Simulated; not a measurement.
# GaN (F-43m): bands and screening cutoff converge together

Can the band sum of G0W0 be converged at a fixed screening cutoff? A test on GaN (F-43m).

Program: an electronic-structure code. Level of theory: G0W0 on PBE, plane waves, PAW; PAW set soft_1. Results are calculated unless marked as measured.

## 1. Starting point

It takes space group F-43m (No. 216, cubic). The conventional cell has a = 4.507 Å, b = 4.507 Å, c = 4.507 Å, α = 90.00°, β = 90.00°, γ = 90.00°. Nearest to Ga lie 4 N at 1.95 Å. Nearest to N lie 4 Ga at 1.95 Å. Farther neighbours and most contacts between anions are not listed.

The cell and positions are those that the Materials Project relaxed with its own functionals (PBE, PBE+U or r2SCAN), kept fixed. This is not the form that GaN usually takes at ambient conditions.

## 2. 18 empty bands, screening to 50 eV

Now the one-shot GW correction: screening in the RPA, then the self-energy of the levels asked for. This step takes PAW set soft_1 files.

Input file input.yaml:

```yaml
crystal:
  lattice:
    - [0.0, 2.2535006075, 2.2535006075]
    - [2.2535006075, 0.0, 2.2535006075]
    - [2.2535006075, 2.2535006075, 0.0]
  atoms:
    - { symbol: Ga, position: [0.0, 0.0, 0.0] }
    - { symbol: "N", position: [0.75, 0.75, 0.75] }
kpoints:
  mp_grid: { grid: [6, 6, 6] }
hamiltonian:
  xc: pbe
  pseudopotentials: { kind: paw, paw: { folder: soft_1 } }
scf:
  occupations: { method: fixed }
gw:
  n_empty_bands: 18
  ecut_chi: 50
  qp_bands: [v2, c2]
  qp_kpoints: band_edges
  screening: { model: contour_deformation }
```

Run with:

```sh
$ dft run input.yaml --threads 3 --pin off --max-ram 92160MiB --backend cuda --events-out ev --progress --plain --runs-dir out --devices 1 --max-vram 13GiB
```

Numbers of over 12 decimals in the logs are rounded to 6 here.

The log of the run:

```text
GPUs: using 1 of 1 available (devices: 1).
Engine: dft, x86_64-unknown-linux-gnu
Pseudopotentials: kind: paw
Pseudopotential: Ga, paw, valence charge 13, recommended cutoff 420 eV (normal), soft_1/Ga.paw
Pseudopotential: N, paw, valence charge 5, recommended cutoff 420 eV (normal), soft_1/N.paw
Functional definition: PBE
  parameter kappa = 0.804
  parameter beta = 0.066725
  exchange = pbe_x(kappa = kappa, mu = beta*pi^2/3)
  correlation = pbe_c(beta = beta)
device memory: the entry about to start is reckoned to put 0.4 GiB on a device that reports 29.1 GiB free (of which the cap on the GPU budget leaves the run 13.0 GiB)
GPU FFT provider: cuFFT
GPU libraries: cuBLAS 13.8.2, cuFFT 12.4.0, cuSOLVER 12.3.4
Crystal: 2 atoms, lattice volume = 22.888 Å³
Basis set: ecut = 420 eV, 459 PW (Γ)
Bands: 13, of which v1, the nominal top of the filled ones, is band 9 counted from 1 (8 counted from 0)
Symmetry: 24 space group operations
Space group: F-43m (ITA 216), of the structure as read, at distance tolerance 2.8e-5 Å
k-points: 16 of 216 (time reversal used)
Non-local potential: Ga, projectors of the file, l = 0: 2, l = 1: 2, l = 2: 3, l = 3: 1
Non-local potential: N, projectors of the file, l = 0: 2, l = 1: 2, l = 2: 1
PAW form: soft (Blöchl's): semilocal exchange-correlation on the pseudo side does not see the compensation charge
PAW one-centre angular grid: Ga, 590 points (default); XC on 64 Gauss nodes
PAW one-centre angular grid: N, 110 points (default); XC on 64 Gauss nodes
Initial density: superposition of atomic densities (chi_scale 0.1, normalization cell, long waves kept (reshape's long-wave potential 0.00 eV rms))
Initial wavefunctions: pseudopotential atomic-orbital guess
GPU buffer pool allocated for 13824 grid points (all kernels)
GPU transforms: local potential and band sums: pruned to the plane-wave sphere, on 24×24×24
Functional: x = pbe(κ = 0.804, μ = 0.219515), c = pbe(β = 0.066725)
SCF iter   1: F=—  HF=-4168.580142 eV  |F-HF|=—  |Δ(HF+E_count)|=         —  Δρ=1.12e-1  dr2=2.52e0  ethr=3.10e-3  ⟨swp⟩=4.0  Hψ=971  notcnv=0  defer=23
preconditioner: auto → none  [insulator: Δε(μ)=2.563 eV  Ē_g=19.108 eV  n_scr=8 (ndim 8)  ℏωp=32.9 eV  f_vac=0.000  ε∞_Penn≈4.0]
SCF iter   2: F=—  HF=-4168.026373 eV  |F-HF|=—  |Δ(HF+E_count)|=   5.54e-1  Δρ=6.15e-2  dr2=5.31e-1  ethr=3.10e-3  ⟨swp⟩=2.1  Hψ=527  notcnv=0  defer=4
SCF iter   3: F=—  HF=-4167.903265 eV  |F-HF|=—  |Δ(HF+E_count)|=   1.23e-1  Δρ=2.05e-2  dr2=4.69e-2  ethr=2.95e-3  ⟨swp⟩=2.0  Hψ=377  notcnv=0  defer=30
SCF iter   4: F=—  HF=-4167.901265 eV  |F-HF|=—  |Δ(HF+E_count)|=   2.00e-3  Δρ=7.85e-3  dr2=6.34e-3  ethr=2.61e-4  ⟨swp⟩=2.0  Hψ=370  notcnv=0  defer=30
SCF iter   5: F=—  HF=-4167.898470 eV  |F-HF|=—  |Δ(HF+E_count)|=   2.80e-3  Δρ=7.38e-4  dr2=5.48e-5  ethr=3.52e-5  ⟨swp⟩=2.0  Hψ=376  notcnv=0  defer=30
SCF iter   6: F=—  HF=-4167.898507 eV  |F-HF|=—  |Δ(HF+E_count)|=   3.69e-5  Δρ=2.17e-4  dr2=5.40e-6  ethr=3.05e-7  ⟨swp⟩=2.0  Hψ=502  notcnv=0  defer=28
SCF iter   7: F=-4167.898508 eV  HF=-4167.898508 eV  |F-HF|=3.90e-8  |Δ(HF+E_count)|=   1.10e-6  Δρ=2.73e-5  dr2=7.23e-8  ethr=5.56e-10  ⟨swp⟩=3.8  Hψ=912  notcnv=0
SCF 1 converged in 7 iterations: F = -4167.898508 eV  dr2 = 7.23e-8
[...]
device memory: the entry about to start is reckoned to put 0.5 GiB on a device that reports 29.0 GiB free (of which the cap on the GPU budget leaves the run 13.0 GiB)
NSCF: frozen V_eff on 16 k-points, pencils in batches of 32, up to order 52
[...]
device memory: the entry about to start is reckoned to put 0.5 GiB on a device that reports 28.3 GiB free (of which the cap on the GPU budget leaves the run 13.0 GiB)
NSCF: frozen V_eff on 16 k-points, pencils in batches of 32, up to order 128
G₀W₀ screening: q 1/16
[... further progress lines ...]
[...]
E_kinetic    = 240.861782
  E_local      = -1414.469760  (includes V_loc(G=0)·N_el)
  E_nonlocal   = -54.737378
  E_hartree    = 894.762485
  E_xc         = -122.346110
  E_vxc        = -130.975521  (∫ρ·V_xc dr)
  E_paw        = -2124.535386  (= ΣΔE_a)
  E_vpaw       = -435.989621  (= ΣTr[D̂ρ^β])
  E_aug_tail   = 0.000814  (compensation charges beyond the density's cutoff)
  E_ewald      = -1587.434954
  E_smearing   = -0.000000  (= −TS)
  E_closure    = -0.000000  (closes the sum)
  Σ components = -4167.898508   (vs F -4167.898508, Δ=0.00e0)
--- Band table (eV; the first three rows and the last of 16) ---
  k-point 0: bands = [... 5 lower, -3.5295, 9.6432, 9.6432, 9.6432, 11.3598, 19.9572, 19.9572, 19.9572]
  k-point 1: bands = [... 5 lower, -3.5309, 7.3592, 9.3721, 9.3721, 12.9712, 18.9074, 20.3123, 20.3123]
  k-point 2: bands = [... 5 lower, -3.0440, 4.2865, 8.8919, 8.8919, 14.1041, 18.2822, 20.2797, 20.2797]
  k-point 15: bands = [... 5 lower, -1.6207, 3.8140, 6.2140, 6.2161, 14.9389, 17.5514, 20.9493, 20.9996]
--- G₀W₀: contour deformation, 6 samples at zero and on the imaginary axis and 3 off it, 216 q-points, 18 empty bands' worth ---
  eigenvalues of the whole cell's RPA ε∞ on this k-mesh (on a slab, of 1 + 4πα/V) = 6.8046, 6.8046, 6.8046; static W/v taken at q = 0 is 0.146959
  bands read: the sum over 27 bands ends inside a degenerate multiplet in 2 slots, whose members it reads at an even weight; the widest, k=0: bands 27 to 29 (counted from 1) at 1/3 each
  gw.qp_kpoints: band_edges: 8 of 16 stored k-points solved, in 1 pass; an edge of the gap read off the rows below is read off those points alone
    valence top: of the k-points left out ik 4 came nearest to being solved in a further pass, in band 8 (counted from 1, as in the quasiparticle table): it holds the edge there only if its correction is more favourable than any solved in that band by at least 0.790 eV; those differ by 0.445 eV
    conduction bottom: of the k-points left out ik 4 came nearest to being solved in a further pass, in band 10 (counted from 1, as in the quasiparticle table): it holds the edge there only if its correction is more favourable than any solved in that band by at least 1.714 eV; those differ by 0.809 eV
  `?` marks the rows in doubt; gw_qp.tsv's column doubts and the gw_qp event give each row's grounds
    ik  band        ε_KS         Σx   Σc(E_QP)       V_xc       Z   E_QP_lin       E_QP  E_QP is
     0     8      9.6432   -23.8986     3.6136   -20.2668  0.7720     9.6250     9.6250  root
     0     9      9.6432   -23.8986     3.6136   -20.2668  0.7720     9.6250     9.6250  root
     0    10     11.3598   -11.4771    -3.3785   -15.7129  0.8058    12.2323    12.2171  root
     0    11     19.9572    -7.8736    -4.7699   -13.9060  0.7918    21.2756    21.2196  root
     1     8      9.3721   -23.6003     3.6695   -19.8786  0.7708     9.3198     9.3199  root
     1     9      9.3721   -23.6003     3.6695   -19.8786  0.7708     9.3198     9.3199  root
     1    10     12.9712   -11.7743    -3.4349   -16.2814  0.7957    14.0731    14.0435  root
     1    11     18.9074    -8.2737    -4.7465   -14.2986  0.7878    20.2469    20.1858  root
     2     8      8.8919   -23.1021     3.7795   -19.2238  0.7683     8.7930     8.7933  root
     2     9      8.8919   -23.1021     3.7795   -19.2238  0.7683     8.7930     8.7933  root
     2    10     14.1041   -10.3496    -4.0198   -15.5087  0.8011    15.2806    15.2433  root
     2    11     18.2822    -8.9725    -4.9983   -15.2928  0.7662    19.6761    19.6041  root ?
     3     8      8.6759   -22.8716     3.8278   -18.9298  0.7670     8.5618     8.5621  root
     3     9      8.6759   -22.8716     3.8278   -18.9298  0.7670     8.5618     8.5621  root
     3    10     14.2786   -10.1039    -4.0541   -15.2776  0.8073    15.4330    15.3981  root
     3    11     18.3668    -8.9808    -5.2580   -15.5284  0.7456    19.7213    19.6563  root ?
[...]
8    11     18.3090    -9.2084    -4.6759   -15.1925  0.7858    19.6829    19.6172  root ?
[...]
9    11     16.6160   -10.1652    -4.4011   -15.9556  0.7977    18.0849    18.0053  root ?
[...]
12    10     12.9932    -8.6701    -3.7039   -12.8177  0.8152    13.4404    13.4369  root
    12    11     16.3074    -9.8784    -4.2471   -15.3649  0.8051    17.5982    17.5467  root
    14     8      5.9304   -21.2116     4.2580   -16.4901  0.7425     5.4605     5.4669  root
    14     9      7.2735   -21.4482     3.9667   -17.1657  0.7584     6.9554     6.9576  root
    14    10     16.1655    -9.3431    -4.1805   -14.4192  0.7888    17.0829    17.0611  root
    14    11     17.1580   -10.6567    -4.7813   -16.9566  0.7755    18.8116    18.6767  root ?
[key lines of the parts left out:]
SCF converged after 7 iterations
Free energy (F): -4167.898508 eV
Fermi energy:    9.643192 eV
```

Wall time 9 s (1 × NVIDIA H100 80GB HBM3 (shared by 6 runs) with 3 threads of AMD EPYC 7R13 (Zen 3), shared host); peak memory 0.97 GiB; 10 s of CPU time.

In the SCF lines HF is the Harris–Foulkes energy and dr2 the Hartree energy of the density residual, in eV; the loop may stop once dr2 is under the threshold and the program's other checks hold. Hψ counts applications of the Hamiltonian.

Numbers from this step:

```
bands summed                                 : 27
RPA ε∞ on this mesh (eigenvalues)            : 6.805, 6.805, 6.805
plane waves in the screening matrix          : 15
q-points in the mesh                         : 216
G0W0 gap on the mesh                         : 2.592 eV
k of the valence top                         : 0, 0, 0
k of the conduction bottom                   : 0, 0, 0
starting gap on the mesh                     : 1.717 eV
Z at the valence top                         : 0.7720
Z at the conduction bottom                   : 0.8058
least direct G0W0 gap on the computed points : 2.592 eV
```

The gap on the mesh goes from 1.72 eV to 2.59 eV, a correction of +0.88 eV. Between the two edge states, bare exchange in place of the xc potential would open the gap by 7.87 eV, and correlation takes back 6.99 eV.

## 3. 95 empty bands, screening to 50 eV

input.yaml: that of step 2 with these lines changed.

```diff
@@ -16,3 +16,3 @@
 gw:
-  n_empty_bands: 18
+  n_empty_bands: 95
   ecut_chi: 50
```

The log of the run:

```text
GPUs: using 1 of 1 available (devices: 1).
[...]
GPU FFT provider: cuFFT
GPU libraries: cuBLAS 13.8.2, cuFFT 12.4.0, cuSOLVER 12.3.4
Crystal: 2 atoms, lattice volume = 22.888 Å³
Basis set: ecut = 420 eV, 459 PW (Γ)
Bands: 13, of which v1, the nominal top of the filled ones, is band 9 counted from 1 (8 counted from 0)
Symmetry: 24 space group operations
[...]
k-points: 16 of 216 (time reversal used)
[...]
1    11     18.9074    -8.2737    -5.1635   -14.2986  0.7887    19.7881    19.7688  root
[...]
14     8      5.9304   -21.2116     4.0645   -16.4901  0.7453     5.2596     5.2733  root
    14     9      7.2735   -21.4482     3.7539   -17.1657  0.7607     6.7382     6.7448  root
    14    10     16.1655    -9.3431    -4.5323   -14.4192  0.7899    16.7159    16.7093  root
    14    11     17.1580   -10.6567    -5.1408   -16.9566  0.7766    18.3622    18.3171  root
[key lines of the parts left out:]
SCF converged after 7 iterations
Free energy (F): -4167.898508 eV
Fermi energy:    9.643192 eV
```

The job ended after 15 s (1 × NVIDIA H100 80GB HBM3 (shared by 6 runs) with 3 threads; peak memory 1 GiB; 19 s of CPU time).

This step gave:

- bands summed: 104
- RPA ε∞ on this mesh (eigenvalues): 6.849, 6.849, 6.849
- plane waves in the screening matrix: 15
- G0W0 gap on the mesh: 2.493 eV
- k of the valence top: 0, 0, 0
- k of the conduction bottom: 0, 0, 0
- starting gap on the mesh: 1.717 eV
- least direct G0W0 gap on the computed points: 2.493 eV

Against the run with 6×6×6 mesh, 18 empty bands, screening to 50 eV, PAW set soft_1 files, the gap moves by −0.10 eV.

## 4. 51 empty bands, screening to 100 eV

Bands and screening cutoff are moved together, since each hides the error of the other.

input.yaml: that of step 3 with these lines changed.

```diff
@@ -16,4 +16,4 @@
 gw:
-  n_empty_bands: 95
-  ecut_chi: 50
+  n_empty_bands: 51
+  ecut_chi: 100
   qp_bands: [v2, c2]
```

The log of the run:

```text
GPUs: using 1 of 1 available (devices: 1).
[...]
GPU FFT provider: cuFFT
GPU libraries: cuBLAS 13.8.2, cuFFT 12.4.0, cuSOLVER 12.3.4
Crystal: 2 atoms, lattice volume = 22.888 Å³
Basis set: ecut = 420 eV, 459 PW (Γ)
Bands: 13, of which v1, the nominal top of the filled ones, is band 9 counted from 1 (8 counted from 0)
Symmetry: 24 space group operations
[...]
k-points: 16 of 216 (time reversal used)
[...]
1    11     18.9074    -8.2737    -5.1923   -14.2986  0.7861    19.7583    19.7400  root
[...]
14     8      5.9304   -21.2116     3.9786   -16.4901  0.7415     5.1693     5.1874  root
    14     9      7.2735   -21.4482     3.6360   -17.1657  0.7559     6.6166     6.6269  root
    14    10     16.1655    -9.3431    -4.4844   -14.4192  0.7870    16.7651    16.7572  root
    14    11     17.1580   -10.6567    -5.1987   -16.9566  0.7711    18.2984    18.2593  root
[key lines of the parts left out:]
SCF converged after 7 iterations
Free energy (F): -4167.898508 eV
Fermi energy:    9.643192 eV
```

Elapsed: 13 s, on 1 × NVIDIA H100 80GB HBM3 (shared by 6 runs) with 3 threads; peak memory 0.98 GiB.

The G0W0 gap on the mesh is 2.776 eV.

## 5. 270 empty bands, screening to 100 eV

input.yaml: that of step 4 with these lines changed.

```diff
@@ -16,3 +16,3 @@
 gw:
-  n_empty_bands: 51
+  n_empty_bands: 270
   ecut_chi: 100
```

The log of the run:

```text
GPUs: using 1 of 1 available (devices: 1).
[...]
GPU FFT provider: cuFFT
GPU libraries: cuBLAS 13.8.2, cuFFT 12.4.0, cuSOLVER 12.3.4
Crystal: 2 atoms, lattice volume = 22.888 Å³
Basis set: ecut = 420 eV, 459 PW (Γ)
Bands: 13, of which v1, the nominal top of the filled ones, is band 9 counted from 1 (8 counted from 0)
Symmetry: 24 space group operations
[...]
k-points: 16 of 216 (time reversal used)
[...]
1    11     18.9074    -8.2737    -5.4153   -14.2986  0.7865    19.5256    19.5170  root
[...]
14     8      5.9304   -21.2116     3.8392   -16.4901  0.7421     5.0212     5.0480  root
    14     9      7.2735   -21.4482     3.4868   -17.1657  0.7564     6.4613     6.4778  root
    14    10     16.1655    -9.3431    -4.6526   -14.4192  0.7874    16.5927    16.5890  root
    14    11     17.1580   -10.6567    -5.4428   -16.9566  0.7715    18.0353    18.0152  root
[key lines of the parts left out:]
SCF converged after 7 iterations
Free energy (F): -4167.898508 eV
Fermi energy:    9.643192 eV
```

Elapsed: 23 s, on 1 × NVIDIA H100 80GB HBM3 (shared by 6 runs) with 3 threads; peak memory 1.1 GiB.

The G0W0 gap on the mesh is 2.747 eV.

## 6. 18 empty bands, screening to 150 eV

input.yaml: that of step 5 with these lines changed.

```diff
@@ -16,4 +16,4 @@
 gw:
-  n_empty_bands: 270
-  ecut_chi: 100
+  n_empty_bands: 18
+  ecut_chi: 150
   qp_bands: [v2, c2]
```

The log of the run:

```text
GPUs: using 1 of 1 available (devices: 1).
[...]
GPU FFT provider: cuFFT
GPU libraries: cuBLAS 13.8.2, cuFFT 12.4.0, cuSOLVER 12.3.4
Crystal: 2 atoms, lattice volume = 22.888 Å³
Basis set: ecut = 420 eV, 459 PW (Γ)
Bands: 13, of which v1, the nominal top of the filled ones, is band 9 counted from 1 (8 counted from 0)
Symmetry: 24 space group operations
[...]
k-points: 16 of 216 (time reversal used)
[...]
12    11     16.3074    -9.8784    -4.2018   -15.3649  0.8034    17.6506    17.5920  root
    14     8      5.9304   -21.2116     4.2709   -16.4901  0.7384     5.4738     5.4798  root
    14     9      7.2735   -21.4482     3.9523   -17.1657  0.7533     6.9408     6.9432  root
    14    10     16.1655    -9.3431    -4.1249   -14.4192  0.7859    17.1419    17.1167  root
    14    11     17.1580   -10.6567    -4.7972   -16.9566  0.7698    18.7884    18.6607  root ?
[key lines of the parts left out:]
SCF converged after 7 iterations
Free energy (F): -4167.898508 eV
Fermi energy:    9.643192 eV
```

Elapsed: 12 s, on 1 × NVIDIA H100 80GB HBM3 (shared by 6 runs) with 3 threads; peak memory 0.98 GiB.

The G0W0 gap on the mesh is 2.777 eV.

## 7. 95 empty bands, screening to 150 eV

input.yaml: that of step 6 with these lines changed.

```diff
@@ -16,3 +16,3 @@
 gw:
-  n_empty_bands: 18
+  n_empty_bands: 95
   ecut_chi: 150
```

The log of the run:

```text
GPUs: using 1 of 1 available (devices: 1).
[...]
GPU FFT provider: cuFFT
GPU libraries: cuBLAS 13.8.2, cuFFT 12.4.0, cuSOLVER 12.3.4
Crystal: 2 atoms, lattice volume = 22.888 Å³
Basis set: ecut = 420 eV, 459 PW (Γ)
Bands: 13, of which v1, the nominal top of the filled ones, is band 9 counted from 1 (8 counted from 0)
Symmetry: 24 space group operations
[...]
k-points: 16 of 216 (time reversal used)
[...]
1    11     18.9074    -8.2737    -5.3593   -14.2986  0.7859    19.5834    19.5729  root
[...]
14     8      5.9304   -21.2116     3.8274   -16.4901  0.7399     5.0086     5.0363  root
    14     9      7.2735   -21.4482     3.4581   -17.1657  0.7540     6.4310     6.4490  root
    14    10     16.1655    -9.3431    -4.6153   -14.4192  0.7862    16.6308    16.6263  root
    14    11     17.1580   -10.6567    -5.4088   -16.9566  0.7697    18.0715    18.0492  root
[key lines of the parts left out:]
SCF converged after 7 iterations
Free energy (F): -4167.898508 eV
Fermi energy:    9.643192 eV
```

Elapsed: 12 s, on 1 × NVIDIA H100 80GB HBM3 (shared by 6 runs) with 3 threads; peak memory 1 GiB.

The G0W0 gap on the mesh is 2.820 eV.

[end of part 1 of 2]

[Paths, hosts, dates, memory and timing lines, banners, echoed tables and standing remarks are left out of the program output.]

[Logs are printed without paths, hosts, clocks, repeated set-up lines and the standing remarks that a program may print on its own settings, such as how far it seeks lower states.]

[Runs of the session that timed out or met a known fault of the program may be left out.]

[Cells called generated may have been cut or substituted from an entry of the Crystallography Open Database or the Materials Project.]

[Hosts, paths, dates, database ids (printed as entryN), source tags and the programs' standing remarks are cut or masked in the printed files.]
